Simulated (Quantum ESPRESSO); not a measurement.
# Carriers in MgI2 (invented, fluorite type), part 2 of 5

Aim: where do the bands of MgI2 (invented, fluorite type) have their extrema, how heavy are electrons and holes, and what Seebeck coefficient follows?

Quantum ESPRESSO 7.5; DFT PBE, scalar-relativistic, plane waves, GBRV ultrasoft pseudopotentials.

So far, gap on the ground-state mesh (eV): step 2 (a first look on a coarse mesh) 0.349.

### Step 3. Relaxing the structure

Band edges move by tens of meV for each per cent of volume, so cell and ions are relaxed before anything is read from the bands.

File relax.in:

```
&control
   calculation = 'vc-relax'
   prefix = 'x'
   outdir = './tmp'
   pseudo_dir = './pseudo'
   tprnfor = .true.
   tstress = .true.
   forc_conv_thr = 2.0d-05
   etot_conv_thr = 1.0d-07
   nstep = 40
/
&system
   ibrav = 0
   nat = 3
   ntyp = 2
   ecutwfc = 45.0
   ecutrho = 270.0
   occupations = 'fixed'
   nbnd = 14
/
&electrons
   conv_thr = 1.0d-11
   mixing_beta = 0.7
   electron_maxstep = 100
/
&ions
/
&cell
   press_conv_thr = 0.1
/
ATOMIC_SPECIES
 Mg     24.3050  Mg.upf
 I     126.9045  I.upf
CELL_PARAMETERS angstrom
     0.000000000    3.506590000    3.506590000
     3.506590000    0.000000000    3.506590000
     3.506590000    3.506590000    0.000000000
ATOMIC_POSITIONS crystal
 Mg     0.000000000   0.000000000   0.000000000
 I      0.250000000   0.250000000   0.250000000
 I      0.750000000   0.750000000   0.750000000
K_POINTS automatic
 8 8 8 0 0 0
```

Run with:

```bash
OMP_NUM_THREADS=1 mpirun -n 4 pw.x -nk 4 -in relax.in > relax.out
```

The log of the run:

```text
[banner, memory and clock lines left out]
Program PWSCF v.7.5

     Message from routine setup:
     using ibrav=0 with symmetry is DISCOURAGED, use correct ibrav instead

     G-vector sticks info

     bravais-lattice index     =            0
     lattice parameter (alat)  =       9.3713  a.u.
     unit-cell volume          =     581.9445 (a.u.)^3
     number of atoms/cell      =            3
     number of atomic types    =            2
     number of electrons       =        24.00
     number of Kohn-Sham states=           14
     kinetic-energy cutoff     =      45.0000  Ry
     charge density cutoff     =     270.0000  Ry
     scf convergence threshold =      1.0E-11
     mixing beta               =       0.7000
     number of iterations used =            8  plain     mixing
     energy convergence thresh.=      1.0E-07
     force convergence thresh. =      2.0E-05
     press convergence thresh. =      1.0E-01
     Exchange-correlation= SLA  PW   PBE  PBE
                           (   1   4   3   4   0   0   0)
     nstep                     =           40

     celldm(1)=   9.371279  celldm(2)=   0.000000  celldm(3)=   0.000000
     celldm(4)=   0.000000  celldm(5)=   0.000000  celldm(6)=   0.000000

     crystal axes: (cart. coord. in units of alat)
               a(1) = (   0.000000   0.707107   0.707107 )
               a(2) = (   0.707107   0.000000   0.707107 )
               a(3) = (   0.707107   0.707107   0.000000 )

     reciprocal axes: (cart. coord. in units 2 pi/alat)
               b(1) = ( -0.707107  0.707107  0.707107 )
               b(2) = (  0.707107 -0.707107  0.707107 )
               b(3) = (  0.707107  0.707107 -0.707107 )

     PseudoPot. # 1 for Mg read from file:
     ./pseudo/Mg.upf
     Pseudo is Ultrasoft, Zval = 10.0
     Using radial grid of  821 points,  7 beta functions with:
                l(1) =   0
                l(2) =   0
                l(3) =   0
                l(4) =   1
                l(5) =   1
                l(6) =   2
                l(7) =   2
     Q(r) pseudized with  8 coefficients,  rinner =    1.200   1.200   1.200
                                                       1.200   1.200

     PseudoPot. # 2 for I  read from file:
     ./pseudo/I.upf
     Pseudo is Ultrasoft + core correction, Zval =  7.0
     Using radial grid of  893 points,  6 beta functions with:
                l(1) =   0
                l(2) =   0
                l(3) =   1
                l(4) =   1
                l(5) =   2
                l(6) =   2
     Q(r) pseudized with  8 coefficients,  rinner =    1.500   1.500   1.500
                                                       1.500   1.500

     atomic species   valence    mass     pseudopotential
     Mg               10.00    24.30500     Mg( 1.00)
     I                 7.00   126.90450     I ( 1.00)

     48 Sym. Ops., with inversion, found

   Cartesian axes

     site n.     atom                  positions (alat units)
         1        Mg     tau(   1) = (   0.0000000   0.0000000   0.0000000  )
         2        I      tau(   2) = (   0.3535534   0.3535534   0.3535534  )
         3        I      tau(   3) = (   1.0606602   1.0606602   1.0606602  )

     number of k points=    29
                       cart. coord. in units 2pi/alat
        k(    1) = (   0.0000000   0.0000000   0.0000000), wk =   0.0039062
        k(    2) = (   0.0883883   0.0883883  -0.0883883), wk =   0.0312500
        k(    3) = (   0.1767767   0.1767767  -0.1767767), wk =   0.0312500
        k(    4) = (   0.2651650   0.2651650  -0.2651650), wk =   0.0312500
        k(    5) = (  -0.3535534  -0.3535534   0.3535534), wk =   0.0156250
        k(    6) = (   0.1767767   0.0000000   0.0000000), wk =   0.0234375
        k(    7) = (   0.2651650   0.0883883  -0.0883883), wk =   0.0937500
        k(    8) = (   0.3535534   0.1767767  -0.1767767), wk =   0.0937500
        k(    9) = (  -0.2651650  -0.4419417   0.4419417), wk =   0.0937500
        k(   10) = (  -0.1767767  -0.3535534   0.3535534), wk =   0.0937500
        k(   11) = (  -0.0883883  -0.2651650   0.2651650), wk =   0.0937500
        k(   12) = (   0.0000000  -0.1767767   0.1767767), wk =   0.0468750
        k(   13) = (   0.3535534   0.0000000   0.0000000), wk =   0.0234375
        k(   14) = (   0.4419417   0.0883883  -0.0883883), wk =   0.0937500
        k(   15) = (  -0.1767767  -0.5303301   0.5303301), wk =   0.0937500
        k(   16) = (  -0.0883883  -0.4419417   0.4419417), wk =   0.0937500
[...]
Dense  grid:    43655 G-vectors     FFT dimensions: (  50,  50,  50)

     Smooth grid:    23589 G-vectors     FFT dimensions: (  45,  45,  45)

     Check: negative core charge=   -0.000002

     Initial potential from superposition of free atoms

     starting charge      23.6996, renormalised to      24.0000
     Starting wfcs are   13 randomized atomic wfcs +    1 random wfcs

     per-process dynamical memory:    67.0 Mb

     Self-consistent Calculation

     iteration #  1     ecut=    45.00 Ry     beta= 0.70
     Davidson diagonalization with overlap
     ethr =  1.00E-02,  avg # of iterations =  4.7

     Threshold (ethr) on eigenvalues was too large:
     Diagonalizing with lowered threshold

     Davidson diagonalization with overlap
     ethr =  4.47E-04,  avg # of iterations =  1.7

     total energy              =    -256.69694901 Ry
     estimated scf accuracy    <       0.10316965 Ry

     iteration #  2     ecut=    45.00 Ry     beta= 0.70
     Davidson diagonalization with overlap
     ethr =  4.30E-04,  avg # of iterations =  2.4

     total energy              =    -256.72397971 Ry
     estimated scf accuracy    <       0.01117469 Ry

     iteration #  3     ecut=    45.00 Ry     beta= 0.70
     Davidson diagonalization with overlap
     ethr =  4.66E-05,  avg # of iterations =  3.0

     total energy              =    -256.72542474 Ry
     estimated scf accuracy    <       0.00039896 Ry

     iteration #  4     ecut=    45.00 Ry     beta= 0.70
     Davidson diagonalization with overlap
     ethr =  1.66E-06,  avg # of iterations =  5.2

     total energy              =    -256.72547446 Ry
     estimated scf accuracy    <       0.00001023 Ry

     iteration #  5     ecut=    45.00 Ry     beta= 0.70
     Davidson diagonalization with overlap
     ethr =  4.26E-08,  avg # of iterations =  4.4

     total energy              =    -256.72548384 Ry
     estimated scf accuracy    <       0.00000019 Ry

     iteration #  6     ecut=    45.00 Ry     beta= 0.70
     Davidson diagonalization with overlap
     ethr =  8.07E-10,  avg # of iterations =  2.7

[...]
l(5) =   2
                l(6) =   2
     Q(r) pseudized with  8 coefficients,  rinner =    1.500   1.500   1.500
                                                       1.500   1.500

     atomic species   valence    mass     pseudopotential
     Mg               10.00    24.30500     Mg( 1.00)
     I                 7.00   126.90450     I ( 1.00)

     48 Sym. Ops., with inversion, found

   Cartesian axes

     site n.     atom                  positions (alat units)
         1        Mg     tau(   1) = (  -0.0000000  -0.0000000   0.0000000  )
         2        I      tau(   2) = (   0.3794889   0.3794889   0.3794889  )
         3        I      tau(   3) = (   1.1384666   1.1384666   1.1384666  )

     number of k points=    29
                       cart. coord. in units 2pi/alat
[...]
k(   22) = (   0.3293904   0.1646952  -0.0000000), wk =   0.0937500
        k(   23) = (  -0.2470428  -0.4117380   0.5764332), wk =   0.1875000
        k(   24) = (  -0.1646952  -0.3293904   0.4940856), wk =   0.0937500
        k(   25) = (  -0.1646952  -0.4940856   0.6587808), wk =   0.0937500
        k(   26) = (  -0.0823476  -0.4117380   0.5764332), wk =   0.1875000
        k(   27) = (   0.0000000  -0.3293904   0.4940856), wk =   0.0937500
        k(   28) = (  -0.6587808   0.1646952  -0.0000000), wk =   0.0468750
        k(   29) = (  -0.6587808   0.3293904  -0.0000000), wk =   0.0234375

     Dense  grid:    53977 G-vectors     FFT dimensions: (  54,  54,  54)

     Smooth grid:    29363 G-vectors     FFT dimensions: (  45,  45,  45)

     Check: negative core charge=   -0.000002

     Initial potential from superposition of free atoms

     starting charge      23.6996, renormalised to      24.0000
     Starting wfcs are   13 randomized atomic wfcs +    1 random wfcs

     per-process dynamical memory:    69.2 Mb

     Self-consistent Calculation

[...]
c_bands:  1 eigenvalues not converged
     c_bands:  1 eigenvalues not converged
     c_bands:  1 eigenvalues not converged
[...]
total energy              =    -256.76110891 Ry
[...]
iteration #  3     ecut=    45.00 Ry     beta= 0.70
     Davidson diagonalization with overlap
     ethr =  7.39E-05,  avg # of iterations =  2.4

     total energy              =    -256.76385409 Ry
     estimated scf accuracy    <       0.00047766 Ry

     iteration #  4     ecut=    45.00 Ry     beta= 0.70
     Davidson diagonalization with overlap
     ethr =  1.99E-06,  avg # of iterations =  3.8

     total energy              =    -256.76389033 Ry
     estimated scf accuracy    <       0.00000753 Ry

     iteration #  5     ecut=    45.00 Ry     beta= 0.70
     Davidson diagonalization with overlap
     ethr =  3.14E-08,  avg # of iterations =  2.6

     total energy              =    -256.76389327 Ry
     estimated scf accuracy    <       0.00000045 Ry

     iteration #  6     ecut=    45.00 Ry     beta= 0.70
     Davidson diagonalization with overlap
     ethr =  1.86E-09,  avg # of iterations =  2.8

     total energy              =    -256.76389341 Ry
     estimated scf accuracy    <       0.00000004 Ry

     iteration #  7     ecut=    45.00 Ry     beta= 0.70
     Davidson diagonalization with overlap
     ethr =  1.49E-10,  avg # of iterations =  3.7

     total energy              =    -256.76389343 Ry
     estimated scf accuracy    <          1.6E-09 Ry

     iteration #  8     ecut=    45.00 Ry     beta= 0.70
     Davidson diagonalization with overlap
     ethr =  6.50E-12,  avg # of iterations =  3.5

     total energy              =    -256.76389343 Ry
     estimated scf accuracy    <          4.9E-11 Ry

     iteration #  9     ecut=    45.00 Ry     beta= 0.70
     Davidson diagonalization with overlap
     ethr =  2.04E-13,  avg # of iterations =  4.4

     total energy              =    -256.76389343 Ry
     estimated scf accuracy    <          3.9E-13 Ry

     iteration # 10     ecut=    45.00 Ry     beta= 0.70
     Davidson diagonalization with overlap
     ethr =  1.00E-13,  avg # of iterations =  1.0

     End of self-consistent calculation

          k = 0.0000 0.0000 0.0000 (  3695 PWs)   bands (ev):

[...]
k = 0.1647 0.1647-0.1647 (  3660 PWs)   bands (ev):

[...]
k = 0.2470 0.2470-0.2470 (  3681 PWs)   bands (ev):

[...]
k = 0.1647 0.0000-0.0000 (  3675 PWs)   bands (ev):

[...]
k = 0.2470 0.0823-0.0823 (  3667 PWs)   bands (ev):

[...]
k = 0.3294 0.1647-0.1647 (  3676 PWs)   bands (ev):

[...]
k = 0.3294 0.0000-0.0000 (  3655 PWs)   bands (ev):

[...]
k = 0.4117 0.0823-0.0823 (  3659 PWs)   bands (ev):

[...]
k =-0.0000-0.3294 0.3294 (  3669 PWs)   bands (ev):

[...]
k = 0.4941-0.0000-0.0000 (  3671 PWs)   bands (ev):

[...]
k =-0.0823-0.5764 0.5764 (  3664 PWs)   bands (ev):

[...]
k =-0.0000-0.4941 0.4941 (  3660 PWs)   bands (ev):

[...]
k =-0.6588-0.0000 0.0000 (  3692 PWs)   bands (ev):

[...]
k = 0.3294 0.1647-0.0000 (  3654 PWs)   bands (ev):

   -73.1980 -39.9506 -39.9506 -39.9506  -8.4752  -7.6001   0.4445   0.8987
[...]
k =-0.2470-0.4117 0.5764 (  3662 PWs)   bands (ev):

   -73.1980 -39.9506 -39.9506 -39.9506  -8.2712  -7.7969   0.0785   0.6175
[...]
k =-0.1647-0.3294 0.4941 (  3656 PWs)   bands (ev):

   -73.1980 -39.9506 -39.9506 -39.9506  -8.0361  -8.0290  -0.0581   0.5271
[...]
k =-0.1647-0.4941 0.6588 (  3683 PWs)   bands (ev):

   -73.1980 -39.9506 -39.9506 -39.9506  -8.2695  -7.7608  -0.2717   0.3646
     0.8322   2.7864   3.3991   3.5961   5.6365   8.3045

          k =-0.0823-0.4117 0.5764 (  3670 PWs)   bands (ev):

   -73.1980 -39.9506 -39.9506 -39.9506  -8.1089  -7.9174  -0.4280   0.2448
     1.1392   2.2811   3.5150   3.7555   5.9452   8.6203

          k = 0.0000-0.3294 0.4941 (  3665 PWs)   bands (ev):

   -73.1980 -39.9506 -39.9506 -39.9506  -8.0977  -7.9444  -0.3046   0.3281
     1.5483   1.7711   3.1934   3.7617   6.1590   8.5105

          k =-0.6588 0.1647-0.0000 (  3688 PWs)   bands (ev):

   -73.1980 -39.9506 -39.9506 -39.9506  -8.1767  -7.8237  -0.6168   0.2456
     0.7413   2.9120   3.6634   4.0228   5.5303   8.7275

          k =-0.6588 0.3294-0.0000 (  3676 PWs)   bands (ev):

   -73.1980 -39.9506 -39.9506 -39.9506  -8.0085  -8.0085  -0.5073   0.0751
     1.6908   1.6908   3.7696   3.9035   6.0048   8.2828

     highest occupied, lowest unoccupied level (ev):     4.0955    4.6833

!    total energy              =    -256.76389343 Ry
     estimated scf accuracy    <          3.0E-14 Ry

     The total energy is the sum of the following terms:
     one-electron contribution =    -118.90783135 Ry
     hartree contribution      =      62.96047952 Ry
     xc contribution           =    -113.70775145 Ry
     ewald contribution        =     -87.10879014 Ry

     convergence has been achieved in  10 iterations

     Forces acting on atoms (cartesian axes, Ry/au):

     atom    1 type  1   force =     0.00000000   -0.00000000   -0.00000000
     atom    2 type  2   force =    -0.00000000    0.00000000   -0.00000000
     atom    3 type  2   force =     0.00000000   -0.00000000    0.00000000

     Total force =     0.000000     Total SCF correction =     0.000000

     Computing stress (Cartesian axis) and pressure

          total   stress  (Ry/bohr**3)                   (kbar)     P=        0.04
   0.00000027   0.00000000   0.00000000            0.04        0.00        0.00
   0.00000000   0.00000027   0.00000000            0.00        0.04        0.00
   0.00000000   0.00000000   0.00000027            0.00        0.00        0.04

     XML data file, charge density, pseudopotentials, collected wavefunctions
```

The job ended after 80 s (4 MPI ranks of Arm Neoverse V1, shared host; peak memory 0.15 GiB; 5.4 min of CPU time).

Step by step:

| step | energy less that of the first step (eV) | largest force (eV/Å) | volume (Å³) |
| --- | --- | --- | --- |
| 1 | 0.0000 | 0.0000 | 86.24 |
| 2 | -0.2308 | 0.0000 | 90.69 |
| 3 | -0.3989 | 0.0000 | 95.76 |
| 4 | -0.5133 | 0.0000 | 103.72 |
| 5 | -0.5207 | 0.0000 | 106.14 |
| 6 | -0.5209 | 0.0000 | 106.62 |
| 7 | -0.5209 | 0.0000 | 106.64 |
| 8 | -0.5226 | 0.0000 | 106.64 |

| conventional cell, symmetrised | before | after | change |
| --- | --- | --- | --- |
| a (Å) | 7.013 | 7.528 | +7.3 % |
| b (Å) | 7.013 | 7.528 | +7.3 % |
| c (Å) | 7.013 | 7.528 | +7.3 % |
| volume (Å³/atom) | 28.75 | 35.55 | +23.7 % |

Final coordinates:

```
CELL_PARAMETERS angstrom
0.00000 3.76382 3.76382
3.76382 0.00000 3.76382
3.76382 3.76382 0.00000
ATOMIC_POSITIONS crystal
Mg 0.00000 0.00000 0.00000
I 0.25000 0.25000 0.25000
I 0.75000 0.75000 0.75000
```

This step gave:

```
free energy                  : -3493.4507 eV
energy per atom              : -1164.4836 eV
volume per atom              : 35.55 Å³
pressure                     : 0.004 GPa
gap on the ground-state mesh : 0.5878 eV
```

The cell grew by 23.7 % in volume.

(Continued in part 3 of 5.)

[Launcher and loader lines and one remark on files are left out of these logs.]

[Logs are printed without paths, hosts, clocks, repeated set-up lines and the standing remarks that a program may print on its own settings, such as how far it seeks lower states.]

[Hosts, paths, dates, database ids (printed as entryN), source tags and the programs' standing remarks are cut or masked in the printed files.]
